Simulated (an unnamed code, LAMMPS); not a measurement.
# Relaxing glassy 43SiO2-23Al2O3-34BaO (mol %) (109 atoms), part 2 of 4

Wanted: the relaxed structure of glassy 43SiO2-23Al2O3-34BaO (mol %) (109 atoms) and its electronic structure.

unnamed code; Kohn-Sham DFT, PBE, PAW (set soft_2), plane waves.

The cell: 15 Si, 16 Al, 12 Ba and 66 O. The quench rate of 50 K/ps is orders of magnitude faster than experiment. The network of bonds at the start is that of the classical potential that made the cell. Only the Γ point is sampled, in a cell whose shortest periodic width is 12 Å. No spin–orbit coupling is included.

So far. Step 3 (Single point at the start): Neighbours are counted within 2.23 Å (O-Al), 2.12 Å (O-Si), 3.29 Å (O-Ba).

**4. Relaxation**

The atoms are relaxed in the fixed cell, aiming at the force tolerance of the input.

input.yaml reads:

```yaml
crystal:
  lattice:
    - [11.62145, 0.0, 0.0]
    - [0.0, 11.62145, 0.0]
    - [0.0, 0.0, 11.62145]
  atoms:
    [... the 109 atom lines of step 3 ...]
kpoints:
  mp_grid: { grid: [1, 1, 1] }
hamiltonian:
  xc: pbe
scf:
  occupations: { method: fixed }
output:
  forces: true
relax:
  f_tol: 0.05
  max_steps: 200
```

The run is started by

```console
> dft run input.yaml --threads 4 --pin off --max-ram 8192MiB --backend cpu --events-out ev --progress --plain --runs-dir out
```

Numbers of over 12 decimals in the logs are rounded to 6 here.

Output:

```text
[...]
Crystal: 109 atoms, lattice volume = 1569.571 Å³
Basis set: ecut = 420 eV, 30839 PW (Γ), exchange–correlation on 160×160×160 points (8 copies of the dense FFT grid, shifted against one another)
Bands: 421, of which v1, the nominal top of the filled ones, is band 312 counted from 1 (311 counted from 0)
Symmetry: 1 space group operations
[...]
k-points: 1
[...]
SCF iter   1: F=—  HF=-127122.052891 eV  |F-HF|=—  |Δ(HF+E_count)|=         —  Δρ=2.13e-3  dr2=9.63e-2  ethr=1.77e-3  ⟨swp⟩=6.0  Hψ=1754  notcnv=0  defer=107
[...]
SCF iter   3: F=—  HF=-127122.055951 eV  |F-HF|=—  |Δ(HF+E_count)|=   3.75e-3  Δρ=5.44e-4  dr2=6.81e-3  ethr=3.56e-6  ⟨swp⟩=2.0  Hψ=558  notcnv=0  defer=94
automatic band count: iteration 3 solves 408 bands in place of 421: the levels show a gap, and the empty bands left out lie too high to hold charge; the band table lists the bands solved (type scf.n_extra_bands for more)
SCF iter   4: F=—  HF=-127122.056268 eV  |F-HF|=—  |Δ(HF+E_count)|=   3.17e-4  Δρ=1.73e-4  dr2=5.41e-4  ethr=1.09e-6  ⟨swp⟩=2.0  Hψ=558  notcnv=0  defer=94
[...]
SCF iter   6: F=-127122.056418 eV  HF=-127122.056414 eV  |F-HF|=4.54e-6  |Δ(HF+E_count)|=   2.21e-5  Δρ=2.57e-5  dr2=1.02e-5  ethr=1.00e-8  ⟨swp⟩=3.0  Hψ=1282  notcnv=0
SCF 1 converged in 6 iterations: F = -127122.056418 eV  dr2 = 1.02e-5
[...]
relax step   1: F+E_penalty+E_count = -127122.05641817 eV  Δ(F+E_penalty+E_count) = +0.000e0 eV  max|allowed force component| = 5.063e0 eV/Å  Δτ_max = 0.0000 Å  (6 SCF iters, dr2 threshold 6.25e-5 eV, accepted)
[... from here on, the SCF cycles and remarks between the steps are left out ...]
relax step   2: F+E_penalty+E_count = -127127.67934349 eV  Δ(F+E_penalty+E_count) = -5.623e0 eV  max|allowed force component| = 2.633e0 eV/Å  Δτ_max = 0.1948 Å  (8 SCF iters, dr2 threshold 1.00e-4 eV, accepted)
relax step   3: F+E_penalty+E_count = -127130.63063827 eV  Δ(F+E_penalty+E_count) = -2.951e0 eV  max|allowed force component| = 1.080e0 eV/Å  Δτ_max = 0.1987 Å  (8 SCF iters, dr2 threshold 1.00e-4 eV, accepted)
relax step   4: F+E_penalty+E_count = -127131.71142324 eV  Δ(F+E_penalty+E_count) = -1.081e0 eV  max|allowed force component| = 6.063e-1 eV/Å  Δτ_max = 0.2000 Å  (6 SCF iters, dr2 threshold 1.00e-4 eV, accepted)
relax step   5: F+E_penalty+E_count = -127132.08239284 eV  Δ(F+E_penalty+E_count) = -3.710e-1 eV  max|allowed force component| = 3.731e-1 eV/Å  Δτ_max = 0.1935 Å  (6 SCF iters, dr2 threshold 6.19e-5 eV, accepted)
relax step   6: F+E_penalty+E_count = -127132.30399569 eV  Δ(F+E_penalty+E_count) = -2.216e-1 eV  max|allowed force component| = 3.304e-1 eV/Å  Δτ_max = 0.2000 Å  (6 SCF iters, dr2 threshold 4.39e-5 eV, accepted)
relax step   7: F+E_penalty+E_count = -127132.54121745 eV  Δ(F+E_penalty+E_count) = -2.372e-1 eV  max|allowed force component| = 1.559e-1 eV/Å  Δτ_max = 0.2000 Å  (7 SCF iters, dr2 threshold 4.13e-5 eV, accepted)
relax step   8: F+E_penalty+E_count = -127132.56064748 eV  Δ(F+E_penalty+E_count) = -1.943e-2 eV  max|allowed force component| = 6.401e-1 eV/Å  Δτ_max = 0.1738 Å  (8 SCF iters, dr2 threshold 5.41e-6 eV, accepted)
relax step   9: F+E_penalty+E_count = -127132.70329809 eV  Δ(F+E_penalty+E_count) = -1.427e-1 eV  max|allowed force component| = 1.474e-1 eV/Å  Δτ_max = 0.2000 Å  (6 SCF iters, dr2 threshold 9.12e-5 eV, accepted)
relax step  10: F+E_penalty+E_count = -127132.76073798 eV  Δ(F+E_penalty+E_count) = -5.744e-2 eV  max|allowed force component| = 1.337e-1 eV/Å  Δτ_max = 0.2000 Å  (10 SCF iters, accepted)
relax step  11: F+E_penalty+E_count = -127132.77153441 eV  Δ(F+E_penalty+E_count) = -1.080e-2 eV  max|allowed force component| = 1.937e-1 eV/Å  Δτ_max = 0.0921 Å  (9 SCF iters, accepted)
relax step  12: F+E_penalty+E_count = -127132.80543344 eV  Δ(F+E_penalty+E_count) = -3.390e-2 eV  max|allowed force component| = 1.017e-1 eV/Å  Δτ_max = 0.0981 Å  (6 SCF iters, dr2 threshold 3.09e-5 eV, accepted)
relax step  13: F+E_penalty+E_count = -127132.82554632 eV  Δ(F+E_penalty+E_count) = -2.011e-2 eV  max|allowed force component| = 8.220e-2 eV/Å  Δτ_max = 0.1002 Å  (7 SCF iters, dr2 threshold 2.85e-6 eV, accepted)
relax step  14: F+E_penalty+E_count = -127132.83243329 eV  Δ(F+E_penalty+E_count) = -6.887e-3 eV  max|allowed force component| = 7.826e-2 eV/Å  Δτ_max = 0.0577 Å  (9 SCF iters, accepted)
relax step  15: F+E_penalty+E_count = -127132.80705665 eV  Δ(F+E_penalty+E_count) = +2.538e-2 eV  max|allowed force component| = 1.184e-1 eV/Å  Δτ_max = 0.2000 Å  (7 SCF iters, dr2 threshold 4.00e-6 eV, rejected (line search))
relax step  16: F+E_penalty+E_count = -127132.83681099 eV  Δ(F+E_penalty+E_count) = -4.378e-3 eV  max|allowed force component| = 5.693e-2 eV/Å  Δτ_max = 0.0233 Å  (9 SCF iters, accepted)
relax step  17: F+E_penalty+E_count = -127132.82521946 eV  Δ(F+E_penalty+E_count) = +1.159e-2 eV  max|allowed force component| = 1.145e-1 eV/Å  Δτ_max = 0.1000 Å  (9 SCF iters, rejected (line search))
relax step  18: F+E_penalty+E_count = -127132.83760142 eV  Δ(F+E_penalty+E_count) = -7.904e-4 eV  max|allowed force component| = 5.913e-2 eV/Å  Δτ_max = 0.0217 Å  (9 SCF iters, accepted)
relax step  19: F+E_penalty+E_count = -127132.83894080 eV  Δ(F+E_penalty+E_count) = -1.339e-3 eV  max|allowed force component| = 2.398e-2 eV/Å  Δτ_max = 0.0188 Å  (8 SCF iters, accepted)
SCF converged after 8 iterations
Free energy (F): -127132.838941 eV
[...]
Internal energy: -127132.838941 eV  (E = F + TS)
E sigma→0 (E₀):  -127132.838941 eV
Fermi energy:    5.467409 eV
[...]
--- Forces (eV/Å), atoms counted from 1 ---
  atom   1  Si    -0.01125282     0.00297214    -0.01092576
  atom   2  Si     0.00883928    -0.00689415    -0.00464626
  atom   3  Si     0.01087331     0.00696865    -0.00436344
  atom   4  Si    -0.01092175     0.00296341     0.00329040
  atom   5  Si    -0.00817871     0.00710101    -0.00181385
  atom   6  Si     0.00735749    -0.00143441    -0.00985157
  atom   7  Si     0.00116622     0.00533784     0.00397141
  atom   8  Si     0.00093493    -0.00907343     0.00089101
  atom   9  Si    -0.00352471    -0.01091546     0.00425523
  atom  10  Si    -0.00743131     0.00152886    -0.00332186
  atom  11  Si    -0.01022433     0.01019395    -0.00123909
  atom  12  Si     0.00426641    -0.01190163     0.01378843
  atom  13  Si     0.00105558     0.00124227    -0.00996735
  atom  14  Si     0.00952322     0.01181508     0.00125896
[...]
atom 108  O      0.00362896     0.00105206    -0.00215237
  atom 109  O     -0.01359687     0.00024399    -0.00280277
  max |Σ_I F_I| component: 4.75e-5 eV/Å
--- Relaxed structure (19 steps of the walk, 17 accepted, 0 SCFs on fresh bases) ---
  F+E_penalty+E_count = -127132.83894080 eV   max|allowed force component| = 2.398e-2 eV/Å
  atoms:
    - { symbol: Si, position: [0.784694, 0.199005, 0.294328] }
    - { symbol: Si, position: [0.821035, 0.802467, 0.021445] }
    - { symbol: Si, position: [0.224007, 0.080498, 0.074980] }
    - { symbol: Si, position: [0.601168, 0.837040, 0.878809] }
[...]
- { symbol: O, position: [0.196075, 0.356471, 0.896507] }
```

Elapsed: 86 s, on 4 threads of AMD EPYC 9R45, shared host; peak memory 2 GiB.

Step by step:

```csv
step,energy less that of the first step (eV),largest force component (eV/Å)
1,0.0000,5.0631
2,-5.6229,2.6327
3,-8.5742,1.0801
4,-9.6550,0.6063
5,-10.0260,0.3731
6,-10.2476,0.3304
7,-10.4848,0.1559
8,-10.5042,0.6401
9,-10.6469,0.1474
10,-10.7043,0.1337
11,-10.7151,0.1937
12,-10.7490,0.1017
13,-10.7691,0.0822
14,-10.7760,0.0783
15,-10.7506,0.1184
16,-10.7804,0.0569
17,-10.7688,0.1145
18,-10.7812,0.0591
19,-10.7825,0.0240
```

Relaxation steps 15, 17 were tried and not accepted.

The atoms that moved most (Å):

```csv
atom,dx,dy,dz,length
Ba38,-0.604,0.599,0.540,1.008
O100,0.859,0.064,-0.511,1.002
O108,-0.512,0.434,0.612,0.908
O91,-0.308,0.503,-0.529,0.792
O53,-0.693,-0.064,0.094,0.702
O71,0.317,-0.138,0.543,0.644
O79,-0.036,-0.383,-0.493,0.625
O50,0.362,-0.438,0.103,0.577
```

The relaxation changed the energy by -98.9 meV/atom, and atoms moved by 0.35 Å r.m.s., 1.0 Å at most.

**5. Structure statistics after relaxation**

Bonds before and after, by the cutoffs listed below:

```csv
pair,bonds before,bonds after,mean before (Å),mean after (Å),spread before (Å),spread after (Å)
O-Al,69,70,1.806,1.816,0.139,0.099
O-Si,60,60,1.611,1.644,0.056,0.033
O-Ba,103,103,2.997,2.926,0.268,0.284
```

Density 3.76 g/cm³, 14.40 Å³ an atom.

Pair distribution functions g(r), in bins of 0.2 Å:

```csv
r (Å),total,O-O,O-Al,O-Si,O-Ba,Al-Al,Al-Si
1.50,0.13,0.00,0.00,0.77,0.00,0.00,0.00
1.70,3.87,0.00,9.35,13.23,0.00,0.00,0.00
1.90,0.50,0.00,2.83,0.00,0.00,0.00,0.00
2.10,0.09,0.00,0.53,0.00,0.00,0.00,0.00
2.30,0.00,0.00,0.00,0.00,0.00,0.00,0.00
2.50,0.48,0.71,0.00,0.00,1.62,0.00,0.00
2.70,2.16,4.55,0.23,0.00,2.98,1.39,0.38
2.90,1.14,1.90,0.00,0.08,2.25,2.89,0.63
3.10,1.02,1.01,0.49,0.33,1.57,3.54,4.11
3.30,0.95,0.65,0.54,0.91,0.73,2.21,4.05
3.50,1.01,0.73,1.24,1.40,0.59,1.24,0.22
3.70,0.77,0.48,0.98,1.02,0.46,0.00,0.38
3.90,0.95,0.58,1.17,1.24,0.57,0.00,0.52
4.10,0.97,0.61,1.34,1.62,0.56,0.00,0.45
4.30,1.29,0.71,2.23,1.94,1.11,0.26,0.71
4.50,0.95,0.87,1.24,0.72,1.48,0.47,0.26
4.70,0.94,1.12,0.78,0.46,1.40,1.09,0.82
4.90,1.07,1.50,0.49,0.97,1.02,1.62,1.07
5.10,1.08,1.44,0.55,0.82,1.42,0.56,1.40
5.30,1.00,1.23,0.84,0.52,1.36,1.05,1.29
5.50,0.91,0.94,0.80,1.15,0.86,0.33,0.94
5.70,0.94,0.90,0.98,0.97,0.78,1.20,1.44
```

Bonds by pair of elements; cutoffs follow the first minimum of g(r), held within bounds set by covalent radii, and pairs that aren't listed don't count as bonded:

```csv
pair A-B,cutoff (Å),bonds,mean length (Å),spread (Å),shortest (Å),B about A,A about B
O-Al,2.49,70,1.82,0.099,1.71,1.06,4.38
O-Si,2.08,60,1.64,0.033,1.57,0.909,4
O-Ba,3.58,103,2.93,0.284,2.41,1.56,8.58
```

How many atoms have how many bonded neighbours:

```csv
element,mean,2,3,4,5,6,7,8,9,10,11
Al,4.38,0,0,12,2,2,0,0,0,0,0
Ba,8.58,0,0,0,0,0,3,4,1,3,1
O,3.53,7,21,34,4,0,0,0,0,0,0
Si,4,0,0,15,0,0,0,0,0,0,0
```

Bond angles, per cent of each kind in bins of 5°:

```csv
angle (°),O-Al-O,Al-O-Ba,O-Si-O,Ba-O-Si
70–75,0.0,2.0,0.0,2.4
75–80,4.9,4.0,0.0,1.2
80–85,4.9,9.0,0.0,4.7
85–90,7.4,9.0,0.0,8.2
90–95,6.6,16.0,0.0,9.4
95–100,10.7,15.0,6.7,15.3
100–105,12.3,12.0,11.1,12.9
105–110,22.1,6.0,36.7,4.7
110–115,7.4,7.0,31.1,8.2
115–120,9.0,8.0,13.3,7.1
120–125,2.5,5.0,1.1,8.2
125–130,1.6,1.0,0.0,2.4
130–135,0.8,3.0,0.0,2.4
135–140,1.6,1.0,0.0,5.9
140–145,0.8,2.0,0.0,3.5
145–150,0.8,0.0,0.0,1.2
150–155,0.8,0.0,0.0,0.0
155–160,0.0,0.0,0.0,1.2
160–165,0.0,0.0,0.0,1.2
165–170,1.6,0.0,0.0,0.0
170–175,3.3,0.0,0.0,0.0
175–180,0.8,0.0,0.0,0.0
```

Bond angles (no mean is given where the spread exceeds 20°):

```csv
angle,count,mean (°),spread (°)
O-Al-O,122,-,-
Al-O-Ba,100,101,15.2
O-Si-O,90,109,5.2
Ba-O-Si,85,108,19.4
```

Oxygen atoms by the number of network formers (Si, P, Ge, B, Al, As, Ga) bound to them:

```csv
network formers bound to O,O atoms,per cent
0,0,0
1,11,16.7
2,46,69.7
3,9,13.6
```

Network units: each former by its oxygen neighbours and how many of them bridge to another former:

```csv
former,O neighbours,bridging O,atoms
Si,4,1,1
Si,4,2,1
Si,4,3,5
Si,4,4,8
Al,4,3,1
Al,4,4,11
Al,5,5,2
Al,6,6,2
```

Bond length by coordination (bonds to H left out):

```csv
element,coordination,atoms,mean bond length (Å)
Al,4,12,1.77
Al,5,2,1.89
Al,6,2,1.94
Ba,7,3,2.86
Ba,8,4,2.89
Ba,9,1,2.93
Ba,10,3,2.97
Ba,11,1,3.04
O,2,7,1.71
O,3,21,2.09
O,4,34,2.36
O,5,4,2.52
```

Rings of the network by King's shortest-path rule, up to 12 atoms, one path for each pair of neighbours; H, halogens, alkali and alkaline-earth atoms are left out, and the last column divides by all other atoms, bonded or not:

```csv
ring size (atoms),rings,per network atom
4,6,0.062
6,14,0.144
8,15,0.155
10,16,0.165
12,10,0.103
```

For some of the pairs, g(r) has its first main peak near 2.7 Å (O-O), 1.8 Å (O-Al), 1.6 Å (O-Si), 2.8 Å (O-Ba), 3.0 Å (Al-Al) and 3.2 Å (Al-Si). Counting bonds as in the table, 75 % of Al atoms have 4, 33 % of Ba atoms have 8, 52 % of O atoms have 4 and all Si atoms have 4 bonded neighbours. 70 % of the oxygens bridge two formers (Si and Al) and 17 % are non-bridging; 14 % join three. The commonest Al unit has 4 oxygens, 4 of them shared with other formers (11 of 16 atoms). Rings of 10 atoms are the most common (26 % of those counted); sizes run from 4 to 12, where the search stops.

[end of part 2 of 4]

[Logs are printed without paths, hosts, clocks, repeated set-up lines and the standing remarks that a program may print on its own settings, such as how far it seeks lower states.]

[Hosts, paths, dates, database ids (printed as entryN), source tags and the programs' standing remarks are cut or masked in the printed files.]
